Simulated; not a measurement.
# WS2 monolayer (2H): modes against uniaxial strain along a, the zigzag direction, with the width clamped, part 2 of 3

Aim: how do the optical modes of WS2 monolayer (2H) shift and split under this strain?

DFT PBEsol, scalar-relativistic, plane waves, PAW; PAW set soft_1.

So far: Set-up; Bringing the structure to rest.

### 3. Tight relaxation

Phonons need small forces and stress, so the relaxation is finished with tight tolerances on 12×12×1 k points.

input.yaml reads:

```yaml
crystal:
  lattice:
    - [3.145972506, 0.0, 0.0]
    - [-1.572986253, 2.7244921098, 0.0]
    - [0.0, 0.0, 30.0]
  atoms:
    - { symbol: W, position: [0.3333333333, 0.6666666667, 0.3333333333] }
    - { symbol: S, position: [0.6666666667, 0.3333333333, 0.3855624159] }
    - { symbol: S, position: [0.6666666667, 0.3333333333, 0.2811042508] }
  periodic: [true, true, false]
kpoints:
  mp_grid: { grid: [12, 12, 1] }
hamiltonian:
  xc: pbesol
  pseudopotentials: { kind: paw, paw: { folder: soft_1 }, xc_functional: pbe }
scf:
  occupations: { method: fixed }
output:
  forces: true
  stress: true
  eigenvalues: true
  write_density: true
  write_potential: true
  elf: true
  volumetric_format: npy
relax:
  adjacent_minimum: "off"
  f_tol: 0.001
  max_steps: 60
  cell: { stress_2d_tol: 0.002 }
```

Run with:

```
> dft run input.yaml --threads 4 --pin off --max-ram 16384MiB --backend cpu --events-out ev --progress --plain --runs-dir out
```

Numbers of over 12 decimals in the logs are rounded to 6 here.

The log of the run:

```text
[...]
Crystal: 3 atoms, lattice volume = 257.135 Å³
Basis set: ecut = 420 eV, 4961 PW (Γ), exchange–correlation on 48×48×432 points (8 copies of the dense FFT grid, shifted against one another)
Bands: 17, of which v1, the nominal top of the filled ones, is band 13 counted from 1 (12 counted from 0)
Symmetry: 12 space group operations
[...]
--- Relaxed structure (3 steps of the walk, 3 accepted, 1 SCFs on fresh bases) ---
[...]
cell:  # Å, volume = 257.1148 Å³
    - [3.145847, 0.0, 0]
    - [-1.572923, 2.724383, 0]
    - [0, 0, 30.0]
  atoms:
    - { symbol: W, position: [0.333333, 0.666667, 0.333333] }
    - { symbol: S, position: [0.666667, 0.333333, 0.385562] }
    - { symbol: S, position: [0.666667, 0.333333, 0.281105] }
[key lines of the parts left out:]
SCF converged after 11 iterations
Free energy (F): -12030.069990 eV
Fermi energy:    -5.738568 eV
P = ½ c Tr σ = 0.0000 N/m
```

The job ended after 12 s (4 threads of Arm Neoverse V2, shared host; peak memory 0.53 GiB).

Little changed from the start: no atom moved by 0.005 Å and no cell edge by 0.1 %.

Electrostatic potential energy in the ac plane at fractional y = 0.333, with atoms of S within 0.2 Å of it. With pseudopotentials it is smooth inside the atoms' cores, unlike the true potential.

Values in eV, 24 rows by 16 columns, each cell a mean:
```
  0   0   0   0   0   0   0   0   0   0   0   0   0   0   0   0
  0   0   0   0   0   0   0   0   0   0   0   0   0   0   0   0
  0   0   0   0   0   0   0   0   0   0   0   0   0   0   0   0
  0   0   0   0   0   0   0   0   0   0   0   0   0   0   0   0
  0   0   0   0   0   0   0   0   0   0   0   0   0   0   0   0
  0   0   0   0   0   0   0   0   0   0   0   0   0   0   0   0
  0   0   0   0   0   0   0   0   0   0   0   0   0   0   0   0
  0   0   0   0   0   0   0   0   0   0   0   0   0   0   0   0
  0   0   0   0   0   0   0   0   0   0   0   0   0   0   0   0
  0   0   0   0   0   0   0   0   0   0   0   0   0   0   0   0
  0   0   0   0   0   0   0   0   0   0   0   0   0   0   0   0
  0   0   0   0   0   0   0   0   0   0   0   0   0   0   0   0
  0   0   0   0   0   0   0   0   0   0   0   0   0   0   0   0
 -1  -1   0   0  -1  -1  -1  -1  -2  -3  -3  -4  -3  -2  -2  -1
 -7  -4  -3  -3  -3  -6 -11 -23 -32 -34 -35 -35 -34 -32 -28 -14
-12 -15 -17 -18 -16 -14 -11 -11 -13 -15 -16 -16 -16 -14 -11 -11
-11 -12 -14 -14 -13 -12 -11 -14 -18 -20 -21 -21 -21 -19 -15 -11
 -6  -3  -2  -2  -3  -5  -9 -20 -27 -30 -31 -31 -30 -28 -23 -12
  0   0   0   0   0   0  -1  -1  -1  -1  -1  -1  -1  -1  -1  -1
  0   0   0   0   0   0   0   0   0   0   0   0   0   0   0   0
  0   0   0   0   0   0   0   0   0   0   0   0   0   0   0   0
  0   0   0   0   0   0   0   0   0   0   0   0   0   0   0   0
  0   0   0   0   0   0   0   0   0   0   0   0   0   0   0   0
  0   0   0   0   0   0   0   0   0   0   0   0   0   0   0   0
```
Columns run along a (3.1 Å; values clipped at the 3rd and 97th percentile), rows up along c (30.0 Å). Atoms in or near the plane, at fractional coordinates: S at (0.67, 0.39), S at (0.67, 0.28).

ELF in the ac plane at fractional y = 0.333, with atoms of S within 0.2 Å of it. It is the smooth field of the valence electrons, not physical close to the nuclei.

Ten even steps from '_' (0.00) to '@' (0.84), each cell a mean:
```
________________________________
________________________________
________________________________
________________________________
________________________________
________________________________
________________________________
________________________________
________________________________
________________________________
________________________________
________________________________
__________________........______
--________::==**%%@@@@@@@@%%##++
%%==....--##@@@@%%**====++%%@@@@
----::::----==++**++++++++**++==
==--::::--==++**##**++++++**##**
##==....--**@@@@@@##++++**%%@@@@
::________..--++####%%%%%%##**==
________________________________
________________________________
________________________________
________________________________
________________________________
```
Columns run along a (3.1 Å), rows up along c (30.0 Å). Atoms in or near the plane, at fractional coordinates: S at (0.67, 0.39), S at (0.67, 0.28).

Valence density in the ac plane at fractional y = 0.333, with atoms of S within 0.2 Å of it. It is the smooth field of the valence electrons, not physical close to the nuclei.

Values in e/Å³, 24 rows by 16 columns, each cell a mean:
```
0.0 0.0 0.0 0.0 0.0 0.0 0.0 0.0 0.0 0.0 0.0 0.0 0.0 0.0 0.0 0.0
0.0 0.0 0.0 0.0 0.0 0.0 0.0 0.0 0.0 0.0 0.0 0.0 0.0 0.0 0.0 0.0
0.0 0.0 0.0 0.0 0.0 0.0 0.0 0.0 0.0 0.0 0.0 0.0 0.0 0.0 0.0 0.0
0.0 0.0 0.0 0.0 0.0 0.0 0.0 0.0 0.0 0.0 0.0 0.0 0.0 0.0 0.0 0.0
0.0 0.0 0.0 0.0 0.0 0.0 0.0 0.0 0.0 0.0 0.0 0.0 0.0 0.0 0.0 0.0
0.0 0.0 0.0 0.0 0.0 0.0 0.0 0.0 0.0 0.0 0.0 0.0 0.0 0.0 0.0 0.0
0.0 0.0 0.0 0.0 0.0 0.0 0.0 0.0 0.0 0.0 0.0 0.0 0.0 0.0 0.0 0.0
0.0 0.0 0.0 0.0 0.0 0.0 0.0 0.0 0.0 0.0 0.0 0.0 0.0 0.0 0.0 0.0
0.0 0.0 0.0 0.0 0.0 0.0 0.0 0.0 0.0 0.0 0.0 0.0 0.0 0.0 0.0 0.0
0.0 0.0 0.0 0.0 0.0 0.0 0.0 0.0 0.0 0.0 0.0 0.0 0.0 0.0 0.0 0.0
0.0 0.0 0.0 0.0 0.0 0.0 0.0 0.0 0.0 0.0 0.0 0.0 0.0 0.0 0.0 0.0
0.0 0.0 0.0 0.0 0.0 0.0 0.0 0.0 0.0 0.0 0.0 0.0 0.0 0.0 0.0 0.0
0.0 0.0 0.0 0.0 0.0 0.0 0.0 0.0 0.0 0.0 0.0 0.0 0.0 0.0 0.0 0.0
0.0 0.0 0.0 0.0 0.0 0.0 0.1 0.1 0.1 0.2 0.2 0.2 0.2 0.1 0.1 0.1
0.4 0.2 0.1 0.1 0.2 0.3 0.5 0.8 1.0 0.9 0.8 0.7 0.9 1.0 0.9 0.6
0.5 0.5 0.6 0.6 0.6 0.5 0.5 0.5 0.6 0.6 0.6 0.6 0.6 0.6 0.5 0.5
0.5 0.4 0.4 0.5 0.4 0.5 0.5 0.6 0.7 0.7 0.7 0.7 0.7 0.7 0.6 0.5
0.3 0.2 0.1 0.1 0.1 0.2 0.4 0.7 0.9 0.9 0.7 0.7 0.8 0.9 0.8 0.5
0.0 0.0 0.0 0.0 0.0 0.0 0.0 0.0 0.1 0.1 0.1 0.1 0.1 0.1 0.1 0.0
0.0 0.0 0.0 0.0 0.0 0.0 0.0 0.0 0.0 0.0 0.0 0.0 0.0 0.0 0.0 0.0
0.0 0.0 0.0 0.0 0.0 0.0 0.0 0.0 0.0 0.0 0.0 0.0 0.0 0.0 0.0 0.0
0.0 0.0 0.0 0.0 0.0 0.0 0.0 0.0 0.0 0.0 0.0 0.0 0.0 0.0 0.0 0.0
0.0 0.0 0.0 0.0 0.0 0.0 0.0 0.0 0.0 0.0 0.0 0.0 0.0 0.0 0.0 0.0
0.0 0.0 0.0 0.0 0.0 0.0 0.0 0.0 0.0 0.0 0.0 0.0 0.0 0.0 0.0 0.0
```
Columns run along a (3.1 Å), rows up along c (30.0 Å). Atoms in or near the plane, at fractional coordinates: S at (0.67, 0.39), S at (0.67, 0.28).

The largest force component left is 0.060 meV/Å, within the tolerances set.

### 4. Zone-centre response at rest

The force constants come from the linear response of the density to a displacement.

The modes at rest are the reference of the series.

input.yaml, the sections that differ from step 3:

```yaml
crystal:
  lattice:
    - [3.1458467052, 0.0, 0.0]
    - [-1.5729233526, 2.7243831631, 0.0]
    - [0.0, 0.0, 30.0]
  atoms:
    - { symbol: W, position: [0.3333333333, 0.6666666667, 0.3333333333] }
    - { symbol: S, position: [0.6666666667, 0.3333333333, 0.3855621539] }
    - { symbol: S, position: [0.6666666667, 0.3333333333, 0.2811045128] }
  periodic: [true, true, false]
output:
  eigenvalues: true
phonons:
  method: dfpt
# kpoints, hamiltonian, scf: as in step 3
# relax: removed
```

The log of the run:

```text
[...]
Crystal: 3 atoms, lattice volume = 257.115 Å³
Basis set: ecut = 420 eV, 4961 PW (Γ), exchange–correlation on 48×48×432 points (8 copies of the dense FFT grid, shifted against one another)
Bands: 17, of which v1, the nominal top of the filled ones, is band 13 counted from 1 (12 counted from 0)
Symmetry: 12 space group operations
k-points: 43 of 144 (irreducible under 2 space group operations, time reversal used)
[...]
SCF iter   1: F=—  HF=-12030.505340 eV  |F-HF|=—  |Δ(HF+E_count)|=         —  Δρ=2.05e-2  dr2=1.27e0  ethr=3.10e-3  ⟨swp⟩=7.6  Hψ=5333  notcnv=0  defer=68
[...]
SCF iter  10: F=-12030.069990 eV  HF=-12030.069990 eV  |F-HF|=7.28e-12  |Δ(HF+E_count)|=  1.89e-10  Δρ=5.64e-8  dr2=6.44e-12  ethr=1.00e-12  ⟨swp⟩=23.2  Hψ=9699  notcnv=0
SCF 1 converged in 10 iterations: F = -12030.069990 eV  dr2 = 6.44e-12
[...]
DFPT response loops at Γ: preconditioner auto → none (the input reference at scf.mixing.eps_inf says where Resta's filter doesn't serve); β = 0.50; Broyden in place of MSR1
SCF converged after 10 iterations
Free energy (F): -12030.069990 eV
[...]
Internal energy: -12030.069990 eV  (E = F + TS)
E sigma→0 (E₀):  -12030.069990 eV
Fermi energy:    -5.738570 eV
[...]
--- Band table (eV; the first three rows and the last of 43) ---
  k-point 0: bands = [... 9 lower, -7.9207, -7.3086, -7.3086, -5.8639, -2.7482, -2.7482, -2.5709, -2.5709]
  k-point 1: bands = [... 9 lower, -8.3144, -7.4980, -7.1240, -5.9129, -2.8838, -2.8591, -2.6816, -2.5243]
  k-point 2: bands = [... 9 lower, -8.1450, -7.9376, -7.1265, -6.1594, -3.3429, -2.9193, -2.8542, -2.0140]
  k-point 42: bands = [... 9 lower, -9.3551, -9.1162, -7.6562, -6.3483, -3.2456, -2.3021, -2.2781, -0.4687]
--- Phonons (Γ-DFPT): 4 representative perturbations + reference, on 43 of 144 k-points (Σ response iterations 17) ---
  k mesh reduced under 2 symmetry operations, with k and −k counted as one. Each operation leaves every solved perturbation unchanged. A smaller set is not used because it would not reduce the number of displacements times k-points to solve
  ASR residual: 7.087e-5 → 0.000e0 eV/Å²; symmetrization residual: 1.246e-5 eV/Å²
  ASR residual per site (eV/Å²): 7.09e-5 4.12e-5 4.12e-5
  Γ frequencies (cm⁻¹): 0.00 0.00 0.00 295.32 295.32 355.58 355.58 416.22 437.89
  non-analytic LO–TO correction: not included (Born effective charges unavailable; polar crystals: no LO–TO splitting at Γ)
```

Run time: 28 s. Hardware: 4 threads; peak memory 1 GiB; 1.8 min of CPU time.

This step gave:

```yaml
sum_rule_residual_before_enforcement: 7.09e-5 eV/Å²
point_group: -6m2
highest_optical_mode_at_the_zone_centre_no_lo_to_term: 437.9 cm⁻¹
lowest_optical_zone_centre_mode: 295.3 cm⁻¹
```

Without the LO-TO term. Patterns of degenerate modes are one choice out of their space. The modes at Γ (shares of kinetic energy by element, %):

| mode | frequency (cm⁻¹) | symmetry | W % | S % |
| --- | --- | --- | --- | --- |
| 1 | 0.0 | acoustic | 74 | 26 |
| 2 | 0.0 | acoustic | 74 | 26 |
| 3 | 0.0 | acoustic | 74 | 26 |
| 4 | 295.3 | E'' | 0 | 100 |
| 5 | 295.3 | E'' | 0 | 100 |
| 6 | 355.6 | E' | 26 | 74 |
| 7 | 355.6 | E' | 26 | 74 |
| 8 | 416.2 | A1' | 0 | 100 |
| 9 | 437.9 | A2'' | 26 | 74 |

Displacements in mode 4 (295.3 cm⁻¹), the largest set to 1:
```
W1   0.00  0.00  0.00
S2   0.09 -1.00  0.00
S3  -0.09  1.00  0.00
```

Displacements in mode 9 (437.9 cm⁻¹), the largest set to 1:
```
W1   0.00  0.00 -0.35
S2   0.00  0.00  1.00
S3   0.00  0.00  1.00
```

Before it was imposed, the acoustic sum rule was missed by 7.1e-5 eV/Å². Small misses are needed for a sound result but don't prove that mesh and cutoff are converged. The lowest optical mode is real, 295 cm⁻¹.

### 5. Relaxation of a member: uniaxial strain of +5 % along a, the zigzag direction, with the width clamped

The cell takes a uniaxial strain of +5 % along a, the zigzag direction, with the width clamped. The cell is held, and the atoms relax in it.

input.yaml, the sections that differ from step 4:

```yaml
crystal:
  lattice:
    - [3.3031390406, 0.0, 0.0]
    - [-1.6515695203, 2.7243831631, 0.0]
    - [0.0, 0.0, 30.0]
  atoms:
    - { symbol: W, position: [0.3316988488, 0.6633976975, 0.3333333333] }
    - { symbol: S, position: [0.6674839089, 0.3349678177, 0.3848037446] }
    - { symbol: S, position: [0.6674839089, 0.3349678177, 0.2818629221] }
  periodic: [true, true, false]
output:
  forces: true
  stress: true
  eigenvalues: true
relax:
  adjacent_minimum: "off"
  f_tol: 0.001
  max_steps: 60
# kpoints, hamiltonian, scf: as in step 4
# phonons: removed
```

The log of the run:

```text
[...]
--- Relaxed structure (5 steps of the walk, 5 accepted, 0 SCFs on fresh bases) ---
  F+E_penalty+E_count = -12029.97931830 eV   max|allowed force component| = 9.536e-6 eV/Å
  cell:  # Å, volume = 269.9705 Å³
    - [3.3031390406, 0.0, 0.0]
    - [-1.6515695203, 2.7243831631, 0.0]
    - [0.0, 0.0, 30.0]
  atoms:
    - { symbol: W, position: [0.331288, 0.662576, 0.333333] }
    - { symbol: S, position: [0.667689, 0.335379, 0.384617] }
    - { symbol: S, position: [0.667689, 0.335379, 0.282049] }
[key lines of the parts left out:]
SCF converged after 4 iterations
Free energy (F): -12029.979318 eV
Fermi energy:    -5.658314 eV
P = ½ c Tr σ = -4.0001 N/m
```

It took 25 s on 4 threads; peak memory 0.61 GiB; 96 s of CPU time.

The steps of the relaxation:

| step | energy less that of the first step (eV) | largest force component (eV/Å) |
| --- | --- | --- |
| 1 | 0.0000 | 0.1085 |
| 2 | -0.0005 | 0.0705 |
| 3 | -0.0007 | 0.0039 |
| 4 | -0.0007 | 0.0016 |
| 5 | -0.0007 | 0.0000 |

The run keeps the 4 symmetry operations that it works with, so distortions that break them were not tested.

Final coordinates:

```
W S
1.0
     3.30314    0.00000    0.00000
    -1.65157    2.72438    0.00000
     0.00000    0.00000   30.00000
W S
1 2
Direct
  0.33129 0.66258 0.33333
  0.66769 0.33538 0.38462
  0.66769 0.33538 0.28205
```

Numbers from this step:

```yaml
gap_on_the_k_mesh: 1.405 eV
area_per_atom: 3 Å²
```

The largest force component left is 0.0091 meV/Å.

### 6. Modes of this member: uniaxial strain of +5 % along a, the zigzag direction, with the width clamped

The zone-centre modes follow for uniaxial strain of +5 % along a, the zigzag direction, with the width clamped.

input.yaml, the sections that differ from step 5:

```yaml
crystal:
  lattice:
    - [3.3031390406, 0.0, 0.0]
    - [-1.6515695203, 2.7243831631, 0.0]
    - [0.0, 0.0, 30.0]
  atoms:
    - { symbol: W, position: [0.3312880557, 0.6625761114, 0.3333333333] }
    - { symbol: S, position: [0.6676893054, 0.3353786108, 0.3846174879] }
    - { symbol: S, position: [0.6676893054, 0.3353786108, 0.2820491788] }
  periodic: [true, true, false]
output:
  eigenvalues: true
phonons:
  method: dfpt
# kpoints, hamiltonian, scf: as in step 5
# relax: removed
```

The log of the run:

```text
zone centre: on kpoints.mp_grid the ground state, and the responses unless they are solved on pairs of k-points, stand on 43 of the mesh's 144 k-points, reduced under 2 symmetry operations, with k and −k counted as one. Each operation leaves every solved displacement unchanged or reverses it
[...]
Crystal: 3 atoms, lattice volume = 269.970 Å³
Basis set: ecut = 420 eV, 5313 PW (Γ), exchange–correlation on 48×48×432 points (8 copies of the dense FFT grid, shifted against one another)
Bands: 17, of which v1, the nominal top of the filled ones, is band 13 counted from 1 (12 counted from 0)
Symmetry: 4 space group operations
k-points: 43 of 144 (irreducible under 2 space group operations, time reversal used)
[...]
SCF iter   1: F=—  HF=-12030.400237 eV  |F-HF|=—  |Δ(HF+E_count)|=         —  Δρ=2.06e-2  dr2=1.27e0  ethr=3.10e-3  ⟨swp⟩=7.8  Hψ=5309  notcnv=0  defer=67
[...]
SCF iter  11: F=-12029.979318 eV  HF=-12029.979318 eV  |F-HF|=7.28e-12  |Δ(HF+E_count)|=  3.82e-11  Δρ=4.17e-8  dr2=3.63e-12  ethr=1.00e-12  ⟨swp⟩=20.3  Hψ=9489  notcnv=0
SCF 1 converged in 11 iterations: F = -12029.979318 eV  dr2 = 3.63e-12
[...]
SCF converged after 11 iterations
Free energy (F): -12029.979318 eV
[...]
Internal energy: -12029.979318 eV  (E = F + TS)
E sigma→0 (E₀):  -12029.979318 eV
Fermi energy:    -5.658308 eV
[...]
--- Band table (eV; the first three rows and the last of 43) ---
  k-point 0: bands = [... 9 lower, -7.7452, -7.7401, -7.4063, -5.6583, -3.1407, -2.9939, -2.8847, -2.5343]
  k-point 1: bands = [... 9 lower, -8.1963, -7.9350, -7.1231, -5.7199, -3.1051, -3.0447, -2.9047, -2.7911]
  k-point 2: bands = [... 9 lower, -8.6704, -8.3854, -7.0568, -5.9879, -3.3398, -3.1937, -3.1150, -2.3665]
  k-point 42: bands = [... 9 lower, -9.2460, -9.1738, -7.6471, -6.3052, -3.6055, -2.9288, -2.2642, -0.7570]
[...]
ASR residual: 7.269e-5 → 0.000e0 eV/Å²; symmetrization residual: 8.121e-6 eV/Å²
  ASR residual per site (eV/Å²): 7.27e-5 2.06e-5 2.06e-5
  Γ frequencies (cm⁻¹): 0.00 0.00 0.00 284.36 290.93 337.99 349.52 413.32 425.46
[...]
```

The job ended after 38 s (4 threads; peak memory 1 GiB).

This step gave:

```yaml
sum_rule_residual_before_enforcement: 7.27e-5 eV/Å²
point_group: mm2
highest_optical_mode_at_the_zone_centre_no_lo_to_term: 425.5 cm⁻¹
lowest_optical_zone_centre_mode: 284.4 cm⁻¹
```

Without the LO-TO term. Patterns of degenerate modes are one choice out of their space. The modes at Γ (shares of kinetic energy by element, %):

| mode | frequency (cm⁻¹) | symmetry | W % | S % |
| --- | --- | --- | --- | --- |
| 1 | 0.0 | acoustic | 74 | 26 |
| 2 | 0.0 | acoustic | 74 | 26 |
| 3 | 0.0 | acoustic | 74 | 26 |
| 4 | 284.4 | A2 | 0 | 100 |
| 5 | 290.9 | B1 | 0 | 100 |
| 6 | 338.0 | B2 | 26 | 74 |
| 7 | 349.5 | A1 | 25 | 75 |
| 8 | 413.3 | A1 | 1 | 99 |
| 9 | 425.5 | B1 | 26 | 74 |

The lowest optical mode is real, 284 cm⁻¹, and the highest lies at 425.5 cm⁻¹.

Between step 4 and this run (strain 5 %) the value for the highest optical mode at the zone centre (no LO-TO term) moves from 438 cm⁻¹ to 425 cm⁻¹ (-3 %).

### 7. Relaxation of a member: uniaxial strain of -3 % along a, the zigzag direction, with the width clamped

The cell takes a uniaxial strain of -3 % along a, the zigzag direction, with the width clamped. The cell is held, and the atoms relax in it.

input.yaml, the sections that differ from step 6:

```yaml
crystal:
  lattice:
    - [3.0514713039, 0.0, 0.0]
    - [-1.525735652, 2.7243831631, 0.0]
    - [0.0, 0.0, 30.0]
  atoms:
    - { symbol: W, position: [0.3341460918, 0.6682921836, 0.3333333333] }
    - { symbol: S, position: [0.6662602874, 0.3325205749, 0.385948748] }
    - { symbol: S, position: [0.6662602874, 0.3325205749, 0.2807179187] }
  periodic: [true, true, false]
output:
  forces: true
  stress: true
  eigenvalues: true
relax:
  adjacent_minimum: "off"
  f_tol: 0.001
  max_steps: 60
# kpoints, hamiltonian, scf: as in step 6
# phonons: removed
```

The log of the run:

```text
[...]
Crystal: 3 atoms, lattice volume = 249.401 Å³
Basis set: ecut = 420 eV, 4845 PW (Γ), exchange–correlation on 48×48×432 points (8 copies of the dense FFT grid, shifted against one another)
Bands: 17, of which v1, the nominal top of the filled ones, is band 13 counted from 1 (12 counted from 0)
Symmetry: 4 space group operations
[...]
--- Relaxed structure (5 steps of the walk, 5 accepted, 0 SCFs on fresh bases) ---
  F+E_penalty+E_count = -12030.02959592 eV   max|allowed force component| = 8.453e-6 eV/Å
  cell:  # Å, volume = 249.4013 Å³
    - [3.0514713039, 2.800155931402412e-11, 0.0]
    - [-1.525735651975, 2.724383, 0.0]
    - [0.0, 0.0, 30.0]
  atoms:
    - { symbol: W, position: [0.334550, 0.669101, 0.333333] }
    - { symbol: S, position: [0.666058, 0.332116, 0.386144] }
    - { symbol: S, position: [0.666058, 0.332116, 0.280523] }
[key lines of the parts left out:]
SCF converged after 4 iterations
Free energy (F): -12030.029596 eV
Fermi energy:    -5.668820 eV
P = ½ c Tr σ = 3.0843 N/m
```

It took 24 s on 4 threads; peak memory 0.6 GiB; 94 s of CPU time.

(Part 2 of 3 ends here.)

[Logs are printed without paths, hosts, clocks, repeated set-up lines and the standing remarks that a program may print on its own settings, such as how far it seeks lower states.]

[Hosts, paths, dates, database ids (printed as entryN), source tags and the programs' standing remarks are cut or masked in the printed files.]
